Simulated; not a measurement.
# Levels of theory for the phonons of BiN (built on the sites of a database entry of SbAs), part 3 of 4

Wanted: the same phonon run on BiN (built on the sites of a database entry of SbAs) at several levels of theory.

DFT PBEsol, scalar-relativistic, plane waves, PAW (the session's first sound run).

So far, highest frequency on the path or at a solved wavevector (cm⁻¹): step 6 (phonons at this level, cutoff 420 eV, level PBEsol, PAW) 404.

The structure was built from a prototype and need not be the compound's stable phase.

### Step 10. Phonons at this level, cutoff 420 eV, level PBE, PAW

Level of this step: DFT PBE, scalar-relativistic, plane waves, PAW.

Phonons at this level's own cell.

Input file input.yaml:

```yaml
crystal:
  lattice:
    - [1.8191422093, 1.0502836876, 2.9706462778]
    - [-1.8191422093, 1.0502836876, 2.9706462778]
    - [0.0, -2.100563045, 2.9706478088]
  atoms:
    - { symbol: Bi, position: [0.5, 0.5, 0.5] }
    - { symbol: "N", position: [0.0, 0.0, 0.0] }
kpoints:
  mp_grid: { grid: [12, 12, 12] }
hamiltonian:
  xc: pbe
scf:
  occupations: { method: gaussian, width: 0.02 }
output:
  eigenvalues: true
phonons:
  method: dfpt
  qmesh: [2, 2, 2]
  temperatures: { t_max: 1000, t_step: 50 }
  qpath:
    path:
      - [[0.0, 0.0, 0.0], [0.5, 0.5, 0.0], [0.625, 0.375, 0.0]]
      - [[0.375, 0.0, -0.375], [0.0, 0.0, 0.0], [0.5, 0.0, 0.0], [0.5, 0.25, -0.25], [0.5, 0.5, 0.0]]
    npoints: 10
```

Run with:

```console
$ dft run input.yaml --threads 8 --pin off --max-ram 14336MiB --backend cpu --events-out ev --progress --plain --runs-dir out
```

Numbers of over 12 decimals in the logs are rounded to 6 here.

Log:

```text
[...]
Crystal: 2 atoms, lattice volume = 34.055 Å³
Basis set: ecut = 420 eV, 645 PW (Γ), exchange–correlation on 50×50×50 points (8 copies of the dense FFT grid, shifted against one another)
Bands: 14, of which v1, the nominal top of the filled ones, is band 10 counted from 1 (9 counted from 0)
Symmetry: 48 space group operations
k-points: 72 of 1728
[...]
k-point 71: bands = [... 6 lower, 2.7383, 7.3674, 7.3674, 12.2341, 15.1015, 17.2886, 17.2886, 23.1948]
[...]
ASR residual: 5.426e-5 → 0.000e0 eV/Å²; symmetrization residual: 9.752e-7 eV/Å²
  ASR residual per site (eV/Å²): 5.43e-5 3.19e-5
  Γ frequencies (cm⁻¹): -220.35 -220.35 -220.35 0.00 0.00 0.00
--- Phonons (arbitrary-q DFPT): 3 irreducible q on the 2×2×2 mesh ---
[...]
interpolated dispersion: 62 rows × 6 modes
[...]
[key lines of the parts left out:]
SCF converged after 8 iterations
Free energy (F): -12778.969112 eV
Fermi energy:    12.891673 eV
```

It took 29 s on 8 threads of Arm Neoverse V2, shared host; peak memory 0.89 GiB; 3.5 min of CPU time.

The highest optical mode at the zone centre (no LO-TO term) is -220.3 cm⁻¹, -16.2 cm⁻¹ against the base run, at a volume +3.8 % from the base.

### Step 11. Relaxation at the next level, cutoff 500 eV, k-mesh 12×12×12

The meta-GGA r2SCAN uses the kinetic energy density and often gives cells nearer experiment than a GGA. The cell is relaxed at this level first, starting from the base cell; the level goes from PBEsol, PAW to r2SCAN, PAW, with a cutoff of 500 eV.

This step: DFT r2SCAN, scalar-relativistic, plane waves, PAW.

Input file input.yaml:

```yaml
crystal:
  lattice:
    - [1.7966649457, 1.0373064156, 2.9339410665]
    - [-1.7966649457, 1.0373064156, 2.9339410665]
    - [0.0, -2.0746085546, 2.9339425785]
  atoms:
    - { symbol: Bi, position: [0.5, 0.5, 0.5] }
    - { symbol: "N", position: [0.0, 0.0, 0.0] }
kpoints:
  mp_grid: { grid: [12, 12, 12] }
hamiltonian:
  xc: r2scan
scf:
  occupations: { method: gaussian, width: 0.02 }
output:
  forces: true
  stress: true
  eigenvalues: true
relax:
  adjacent_minimum: "off"
  f_tol: 0.001
  max_steps: 60
  cell: { stress_tol: 0.01 }
```

Log:

```text
[...]
Crystal: 2 atoms, lattice volume = 32.808 Å³
Basis set: ecut = 500 eV, 869 PW (Γ), exchange–correlation on 108×108×108 points (64 copies of the dense FFT grid, shifted against one another)
Bands: 14, of which v1, the nominal top of the filled ones, is band 10 counted from 1 (9 counted from 0)
Symmetry: 48 space group operations
[...]
k-points: 72 of 1728
[...]
k-point 71: bands = [... 6 lower, 2.6994, 7.3198, 7.3198, 12.4668, 15.6575, 18.0252, 18.0252, 24.1797]
--- Relaxed structure (4 steps of the walk, 3 accepted, 1 SCFs on fresh bases) ---
[...]
cell:  # Å, volume = 33.3963 Å³
    - [1.807345, 1.043472, 2.951381]
    - [-1.807345, 1.043472, 2.951381]
    - [0, -2.086940, 2.951382]
  atoms:
    - { symbol: Bi, position: [0.500000, 0.500000, 0.5] }
    - { symbol: N, position: [0, 0, 0] }
[key lines of the parts left out:]
SCF converged after 9 iterations
Free energy (F): -12794.239638 eV
Fermi energy:    13.252976 eV
P = ⅓ Tr σ = 0.0006 GPa (0.006 kbar)
```

It took 3.8 s on 8 threads; peak memory 0.45 GiB; 24 s of CPU time.

Relaxation path:

| step | energy less that of the first step (eV) | largest force component (eV/Å) | pressure (GPa) | volume (Å³) |
| --- | --- | --- | --- | --- |
| 1 | 0.0000 | 0.0000 | 2.53 | 32.81 |
| 2 | 0.0079 | 0.0000 | -3.77 | 34.39 |
| 3 | -0.0044 | 0.0000 | -0.13 | 33.43 |
| 4 | -0.0044 | 0.0000 | 0.00 | 33.40 |
| 5* | -0.0046 | 0.0000 | 0.00 | 33.40 |

Relaxation steps marked * repeat the geometry before them on a plane-wave basis chosen anew for their cell, so energy and pressure can jump there. Relaxation step 2 was tried and not accepted.

The run keeps the 48 symmetry operations that it works with, so distortions that break them were not tested.

| conventional cell, symmetrised | before | after | change |
| --- | --- | --- | --- |
| a (Å) | 5.082 | 5.112 | +0.6 % |
| b (Å) | 5.082 | 5.112 | +0.6 % |
| c (Å) | 5.082 | 5.112 | +0.6 % |
| volume (Å³/atom) | 16.40 | 16.70 | +1.8 % |

Final coordinates:

```cif
data_structure
_symmetry_space_group_name_H-M 'P 1'
_symmetry_Int_Tables_number 1
_cell_length_a 3.6147
_cell_length_b 3.6147
_cell_length_c 3.6147
_cell_angle_alpha 60.000
_cell_angle_beta 60.000
_cell_angle_gamma 60.000
_cell_volume 33.40
loop_
_atom_site_label
_atom_site_type_symbol
_atom_site_fract_x
_atom_site_fract_y
_atom_site_fract_z
_atom_site_occupancy
Bi1 Bi 0.50000 0.50000 0.50000 1
N2 N 0.00000 0.00000 0.00000 1
```

The volume is 16.70 Å³/atom, +1.8 % against the base level.

The cell grew by 1.8 % in volume.

### Step 12. Phonons at this level, cutoff 500 eV, level r2SCAN, PAW

Phonons at this level's own cell.

Input file input.yaml:

```yaml
crystal:
  lattice:
    - [1.8073445934, 1.0434723215, 2.9513808551]
    - [-1.8073445934, 1.0434723215, 2.9513808551]
    - [0.0, -2.086940341, 2.9513823761]
  atoms:
    - { symbol: Bi, position: [0.5, 0.5, 0.5] }
    - { symbol: "N", position: [0.0, 0.0, 0.0] }
kpoints:
  mp_grid: { grid: [12, 12, 12] }
hamiltonian:
  xc: r2scan
scf:
  occupations: { method: gaussian, width: 0.02 }
output:
  eigenvalues: true
phonons:
  method: dfpt
  qmesh: [2, 2, 2]
  temperatures: { t_max: 1000, t_step: 50 }
  qpath:
    path:
      - [[0.0, 0.0, 0.0], [0.5, 0.5, 0.0], [0.625, 0.375, 0.0]]
      - [[0.375, 0.0, -0.375], [0.0, 0.0, 0.0], [0.5, 0.0, 0.0], [0.5, 0.25, -0.25], [0.5, 0.5, 0.0]]
    npoints: 10
```

Log:

```text
[...]
Crystal: 2 atoms, lattice volume = 33.396 Å³
Basis set: ecut = 500 eV, 869 PW (Γ), exchange–correlation on 135×135×135 points (125 copies of the dense FFT grid, shifted against one another)
Bands: 14, of which v1, the nominal top of the filled ones, is band 10 counted from 1 (9 counted from 0)
Symmetry: 48 space group operations
k-points: 189 of 1728 (irreducible under 6 space group operations, time reversal used)
[...]
ASR residual: 5.559e-4 → 0.000e0 eV/Å²; symmetrization residual: 1.265e-4 eV/Å²
  ASR residual per site (eV/Å²): 3.42e-5 5.56e-4
  Γ frequencies (cm⁻¹): -248.65 -248.65 -248.65 0.00 0.00 0.00
--- Phonons (arbitrary-q DFPT): 3 irreducible q on the 2×2×2 mesh ---
[...]
interpolated dispersion: 62 rows × 6 modes
[...]
[key lines of the parts left out:]
SCF converged after 9 iterations
Free energy (F): -12794.239635 eV
Fermi energy:    13.252976 eV
```

Run time: 2 min. Hardware: 8 threads; peak memory 1.6 GiB.

Without the LO-TO term. Patterns of degenerate modes are one choice out of their space. The modes at Γ (shares of kinetic energy by element, %) (negative means imaginary):

| mode | frequency (cm⁻¹) | symmetry | Bi % | N % |
| --- | --- | --- | --- | --- |
| 1 | -248.7 | T1u | 6 | 94 |
| 2 | -248.7 | T1u | 6 | 94 |
| 3 | -248.7 | T1u | 6 | 94 |
| 4 | 0.0 | acoustic | 94 | 6 |
| 5 | 0.0 | acoustic | 94 | 6 |
| 6 | 0.0 | acoustic | 94 | 6 |

The highest optical mode at the zone centre (no LO-TO term) is -248.7 cm⁻¹, -44.5 cm⁻¹ against the base run, at a volume +1.8 % from the base.

### Step 13. Relaxation at the next level, cutoff 1142.88 eV, k-mesh 12×12×12

LDA is the simplest rung. It overbinds, so a smaller cell is to be expected. Norm-conserving potentials are used, which need a higher cutoff. The cell is relaxed at this level first, starting from the base cell; the level goes from PBEsol, PAW to LDA, NC, with a cutoff of 1143 eV. More than one thing changes, so a shift can't be laid on one alone.

This step: DFT LDA, scalar-relativistic, plane waves, norm-conserving pseudopotentials.

Input file input.yaml:

```yaml
crystal:
  lattice:
    - [1.7966649457, 1.0373064156, 2.9339410665]
    - [-1.7966649457, 1.0373064156, 2.9339410665]
    - [0.0, -2.0746085546, 2.9339425785]
  atoms:
    - { symbol: Bi, position: [0.5, 0.5, 0.5] }
    - { symbol: "N", position: [0.0, 0.0, 0.0] }
kpoints:
  mp_grid: { grid: [12, 12, 12] }
hamiltonian:
  xc: lda
  pseudopotentials: { kind: nc }
scf:
  occupations: { method: gaussian, width: 0.02 }
output:
  forces: true
  stress: true
  eigenvalues: true
relax:
  adjacent_minimum: "off"
  f_tol: 0.001
  max_steps: 60
  cell: { stress_tol: 0.01 }
```

Log:

```text
[...]
Crystal: 2 atoms, lattice volume = 32.808 Å³
Basis set: ecut = 1142.878222 eV, 2891 PW (Γ)
Bands: 14, of which v1, the nominal top of the filled ones, is band 10 counted from 1 (9 counted from 0)
Symmetry: 48 space group operations
[...]
k-points: 72 of 1728
[...]
k-point 71: bands = [... 6 lower, 3.4357, 7.8404, 7.8404, 13.1266, 16.1666, 18.2992, 18.2992, 24.3544]
--- Relaxed structure (4 steps of the walk, 3 accepted, 1 SCFs on fresh bases) ---
[...]
cell:  # Å, volume = 32.0848 Å³
    - [1.783370, 1.029631, 2.912231]
    - [-1.783370, 1.029631, 2.912231]
    - [0.0, -2.059257, 2.912233]
  atoms:
    - { symbol: Bi, position: [0.500000, 0.500000, 0.500000] }
    - { symbol: N, position: [0, 0, 0] }
[key lines of the parts left out:]
SCF converged after 6 iterations
Free energy (F): -2503.133206 eV
Fermi energy:    13.894542 eV
P = ⅓ Tr σ = -0.0062 GPa (-0.062 kbar)
```

Elapsed: 4.6 s, on 8 threads; peak memory 0.48 GiB; 33 s of CPU time.

Step by step:

| step | energy less that of the first step (eV) | largest force component (eV/Å) | pressure (GPa) | volume (Å³) |
| --- | --- | --- | --- | --- |
| 1 | 0.0000 | 0.0000 | -3.10 | 32.81 |
| 2 | 0.0129 | 0.0000 | 5.80 | 30.93 |
| 3 | -0.0071 | 0.0000 | -0.20 | 32.13 |
| 4 | -0.0072 | 0.0000 | 0.00 | 32.08 |
| 5* | -0.0072 | 0.0000 | -0.01 | 32.08 |

Relaxation steps marked * repeat the geometry before them on a plane-wave basis chosen anew for their cell, so energy and pressure can jump there. Relaxation step 2 was tried and not accepted.

Forces are held to the 48 operations that the run works with; a distortion that breaks them can't arise in this run.

| conventional cell, symmetrised | before | after | change |
| --- | --- | --- | --- |
| a (Å) | 5.082 | 5.044 | -0.7 % |
| b (Å) | 5.082 | 5.044 | -0.7 % |
| c (Å) | 5.082 | 5.044 | -0.7 % |
| volume (Å³/atom) | 16.40 | 16.04 | -2.2 % |

The relaxed structure:

```xyz
2
Lattice="1.7834 1.0296 2.9122 -1.7834 1.0296 2.9122 0.0000 -2.0593 2.9122" Properties=species:S:1:pos:R:3 pbc="T T T"
Bi    0.0000    0.0000    4.3683
N     0.0000    0.0000    0.0000
```

The volume is 16.04 Å³/atom, -2.2 % against the base level.

### Step 14. Phonons at this level, cutoff 1142.88 eV, level LDA, NC

Phonons at this level's own cell.

input.yaml, the sections that differ from step 13:

```yaml
crystal:
  lattice:
    - [1.7833704822, 1.029630843, 2.9122313022]
    - [-1.7833704822, 1.029630843, 2.9122313022]
    - [0.0, -2.059257441, 2.9122328031]
  atoms:
    - { symbol: Bi, position: [0.5, 0.5, 0.5] }
    - { symbol: "N", position: [0.0, 0.0, 0.0] }
output:
  eigenvalues: true
phonons:
  method: dfpt
  qmesh: [2, 2, 2]
  temperatures: { t_max: 1000, t_step: 50 }
  qpath:
    path:
      - [[0.0, 0.0, 0.0], [0.5, 0.5, 0.0], [0.625, 0.375, 0.0]]
      - [[0.375, 0.0, -0.375], [0.0, 0.0, 0.0], [0.5, 0.0, 0.0], [0.5, 0.25, -0.25], [0.5, 0.5, 0.0]]
    npoints: 10
# kpoints, hamiltonian, scf: as in step 13
# relax: removed
```

Log:

```text
[...]
Crystal: 2 atoms, lattice volume = 32.085 Å³
Basis set: ecut = 1142.878222 eV, 2741 PW (Γ), exchange–correlation on 80×80×80 points (8 copies of the dense FFT grid, shifted against one another)
Bands: 14, of which v1, the nominal top of the filled ones, is band 10 counted from 1 (9 counted from 0)
Symmetry: 48 space group operations
k-points: 72 of 1728
[...]
k-point 71: bands = [... 6 lower, 3.4357, 7.8404, 7.8404, 13.1266, 16.1666, 18.2992, 18.2992, 24.3544]
[...]
ASR residual: 4.738e-5 → 0.000e0 eV/Å²; symmetrization residual: 1.478e-7 eV/Å²
  ASR residual per site (eV/Å²): 4.74e-5 1.03e-5
  Γ frequencies (cm⁻¹): -203.74 -203.74 -203.74 0.00 0.00 0.00
--- Phonons (arbitrary-q DFPT): 3 irreducible q on the 2×2×2 mesh ---
[...]
interpolated dispersion: 62 rows × 6 modes
[...]
[key lines of the parts left out:]
SCF converged after 11 iterations
Free energy (F): -2503.133206 eV
Fermi energy:    13.894542 eV
```

It took 43 s on 8 threads; peak memory 1.9 GiB.

Without the LO-TO term. Patterns of degenerate modes are one choice out of their space. Modes at Γ, with each element's share of the kinetic energy (negative means imaginary):

| mode | frequency (cm⁻¹) | symmetry | Bi % | N % |
| --- | --- | --- | --- | --- |
| 1 | -203.7 | T1u | 6 | 94 |
| 2 | -203.7 | T1u | 6 | 94 |
| 3 | -203.7 | T1u | 6 | 94 |
| 4 | 0.0 | acoustic | 94 | 6 |
| 5 | 0.0 | acoustic | 94 | 6 |
| 6 | 0.0 | acoustic | 94 | 6 |

The highest optical mode at the zone centre (no LO-TO term) is -203.7 cm⁻¹, +0.4 cm⁻¹ against the base run, at a volume -2.2 % from the base.

### Step 15. Relaxation at the next level, cutoff 1142.88 eV, k-mesh 12×12×12 (run 2)

Norm-conserving potentials of the PseudoDojo family are used (some regenerated from its inputs), which need a higher cutoff. With all else kept, this tests the treatment of the core. The cell is relaxed at this level first, starting from the base cell; the level goes from PBEsol, PAW to PBEsol, PseudoDojo NC, with a cutoff of 1143 eV.

This step: DFT PBEsol, scalar-relativistic, plane waves, PseudoDojo norm-conserving pseudopotentials.

Input file input.yaml:

```yaml
crystal:
  lattice:
    - [1.7966649457, 1.0373064156, 2.9339410665]
    - [-1.7966649457, 1.0373064156, 2.9339410665]
    - [0.0, -2.0746085546, 2.9339425785]
  atoms:
    - { symbol: Bi, position: [0.5, 0.5, 0.5] }
    - { symbol: "N", position: [0.0, 0.0, 0.0] }
kpoints:
  mp_grid: { grid: [12, 12, 12] }
hamiltonian:
  xc: pbesol
  pseudopotentials: { kind: nc, accuracy: standard }
scf:
  occupations: { method: gaussian, width: 0.02 }
output:
  forces: true
  stress: true
  eigenvalues: true
relax:
  adjacent_minimum: "off"
  f_tol: 0.001
  max_steps: 60
  cell: { stress_tol: 0.01 }
```

Log:

```text
[...]
Crystal: 2 atoms, lattice volume = 32.808 Å³
Basis set: ecut = 1142.878222 eV, 2891 PW (Γ), exchange–correlation on 80×80×80 points (8 copies of the dense FFT grid, shifted against one another)
Bands: 14, of which v1, the nominal top of the filled ones, is band 10 counted from 1 (9 counted from 0)
Symmetry: 48 space group operations
[...]
k-points: 72 of 1728
[...]
k-point 71: bands = [... 6 lower, 3.3398, 7.7596, 7.7596, 12.9206, 15.8931, 18.0449, 18.0449, 24.0100]
--- Relaxed structure (3 steps of the walk, 2 accepted, 1 SCFs on fresh bases) ---
[...]
cell:  # Å, volume = 32.7926 Å³
    - [1.796388, 1.037147, 2.933489]
    - [-1.796388, 1.037147, 2.933489]
    - [0, -2.074289, 2.933491]
  atoms:
    - { symbol: Bi, position: [0.500000, 0.500000, 0.5] }
    - { symbol: N, position: [0, 0, 0] }
[key lines of the parts left out:]
SCF converged after 6 iterations
Free energy (F): -2502.593022 eV
Fermi energy:    13.652105 eV
P = ⅓ Tr σ = -0.0002 GPa (-0.002 kbar)
```

Wall time 3.7 s (8 threads); peak memory 0.5 GiB; 26 s of CPU time.

The volume is 16.40 Å³/atom, -0.0 % against the base level.

### Step 16. Phonons at this level, cutoff 1142.88 eV, level PBEsol, PseudoDojo NC

Phonons at this level's own cell.

input.yaml, the sections that differ from step 15:

```yaml
crystal:
  lattice:
    - [1.7963881216, 1.0371465909, 2.9334890147]
    - [-1.7963881216, 1.0371465909, 2.9334890147]
    - [0.0, -2.0742889059, 2.9334905265]
  atoms:
    - { symbol: Bi, position: [0.5, 0.5, 0.5] }
    - { symbol: "N", position: [0.0, 0.0, 0.0] }
output:
  eigenvalues: true
phonons:
  method: dfpt
  qmesh: [2, 2, 2]
  temperatures: { t_max: 1000, t_step: 50 }
  qpath:
    path:
      - [[0.0, 0.0, 0.0], [0.5, 0.5, 0.0], [0.625, 0.375, 0.0]]
      - [[0.375, 0.0, -0.375], [0.0, 0.0, 0.0], [0.5, 0.0, 0.0], [0.5, 0.25, -0.25], [0.5, 0.5, 0.0]]
    npoints: 10
# kpoints, hamiltonian, scf: as in step 15
# relax: removed
```

Log:

```text
[...]
Crystal: 2 atoms, lattice volume = 32.793 Å³
Basis set: ecut = 1142.878222 eV, 2891 PW (Γ), exchange–correlation on 80×80×80 points (8 copies of the dense FFT grid, shifted against one another)
Bands: 14, of which v1, the nominal top of the filled ones, is band 10 counted from 1 (9 counted from 0)
Symmetry: 48 space group operations
k-points: 72 of 1728
[...]
k-point 71: bands = [... 6 lower, 3.3398, 7.7596, 7.7596, 12.9206, 15.8931, 18.0449, 18.0449, 24.0100]
[...]
ASR residual: 1.263e-5 → 0.000e0 eV/Å²; symmetrization residual: 1.225e-6 eV/Å²
  ASR residual per site (eV/Å²): 1.92e-6 1.26e-5
  Γ frequencies (cm⁻¹): -200.21 -200.21 -200.21 0.00 0.00 0.00
--- Phonons (arbitrary-q DFPT): 3 irreducible q on the 2×2×2 mesh ---
[...]
interpolated dispersion: 62 rows × 6 modes
[...]
[key lines of the parts left out:]
SCF converged after 11 iterations
Free energy (F): -2502.593022 eV
Fermi energy:    13.652105 eV
```

Wall time 75 s (8 threads); peak memory 2 GiB; 9.7 min of CPU time.

Without the LO-TO term. Patterns of degenerate modes are one choice out of their space. Modes at Γ, with each element's share of the kinetic energy (negative means imaginary):

| mode | frequency (cm⁻¹) | symmetry | Bi % | N % |
| --- | --- | --- | --- | --- |
| 1 | -200.2 | T1u | 6 | 94 |
| 2 | -200.2 | T1u | 6 | 94 |
| 3 | -200.2 | T1u | 6 | 94 |
| 4 | 0.0 | acoustic | 94 | 6 |
| 5 | 0.0 | acoustic | 94 | 6 |
| 6 | 0.0 | acoustic | 94 | 6 |

The highest optical mode at the zone centre (no LO-TO term) is -200.2 cm⁻¹, +3.9 cm⁻¹ against the base run, at a volume -0.0 % from the base.

### Step 17. Relaxation at the next level, cutoff 1240 eV, k-mesh 6×6×6

B3LYP is a hybrid fitted on molecules; it is tried here to see how it carries over to a solid. Norm-conserving potentials are used, which need a higher cutoff. The cell is relaxed at this level first, starting from the base cell; the level goes from PBEsol, PAW to B3LYP, NC, with a 6×6×6 k mesh and a cutoff of 1240 eV. More than one thing changes, so a shift can't be laid on one alone.

This step: DFT B3LYP, scalar-relativistic, plane waves, norm-conserving pseudopotentials.

Input file input.yaml:

```yaml
crystal:
  lattice:
    - [1.7966649457, 1.0373064156, 2.9339410665]
    - [-1.7966649457, 1.0373064156, 2.9339410665]
    - [0.0, -2.0746085546, 2.9339425785]
  atoms:
    - { symbol: Bi, position: [0.5, 0.5, 0.5] }
    - { symbol: "N", position: [0.0, 0.0, 0.0] }
kpoints:
  mp_grid: { grid: [6, 6, 6] }
hamiltonian:
  xc: b3lyp
  pseudopotentials: { kind: nc }
scf:
  occupations: { method: gaussian, width: 0.02 }
output:
  forces: true
  stress: true
  eigenvalues: true
relax:
  adjacent_minimum: "off"
  f_tol: 0.001
  max_steps: 60
  cell: { stress_tol: 0.01 }
```

Log:

```text
[...]
Crystal: 2 atoms, lattice volume = 32.808 Å³
Basis set: ecut = 1240 eV, 3287 PW (Γ), exchange–correlation on 90×90×90 points (8 copies of the dense FFT grid, shifted against one another)
Bands: 14, of which v1, the nominal top of the filled ones, is band 10 counted from 1 (9 counted from 0)
Symmetry: 48 space group operations
[...]
k-points: 16 of 216
[...]
k-point 2: bands = [... 6 lower, 1.4802, 10.5662, 10.5662, 11.5914, 14.6477, 16.7065, 16.7065, 22.3588]
  k-point 15: bands = [... 6 lower, 1.8055, 5.9348, 7.3193, 10.5656, 16.9224, 18.1513, 18.4843, 22.1550]
--- Relaxed structure (6 steps of the walk, 5 accepted, 2 SCFs on fresh bases) ---
[...]
cell:  # Å, volume = 34.8460 Å³
    - [1.833128, 1.058358, 2.993485]
    - [-1.833128, 1.058358, 2.993485]
    - [0, -2.116712, 2.993486]
  atoms:
    - { symbol: Bi, position: [0.5, 0.5, 0.5] }
    - { symbol: N, position: [0, 0, 0] }
[key lines of the parts left out:]
Free energy (F): -2705.267256 eV
Fermi energy:    12.865444 eV
P = ⅓ Tr σ = 0.0001 GPa (0.001 kbar)
```

Run time: 72 s. Hardware: 8 threads; peak memory 2.7 GiB.

A gap read on the k-mesh alone can miss the band edges.

The volume is 17.42 Å³/atom, +6.2 % against the base level.

(Part 3 of 4 ends here.)

[Logs are printed without paths, hosts, clocks, repeated set-up lines and the standing remarks that a program may print on its own settings, such as how far it seeks lower states.]

[Hosts, paths, dates, database ids (printed as entryN), source tags and the programs' standing remarks are cut or masked in the printed files.]
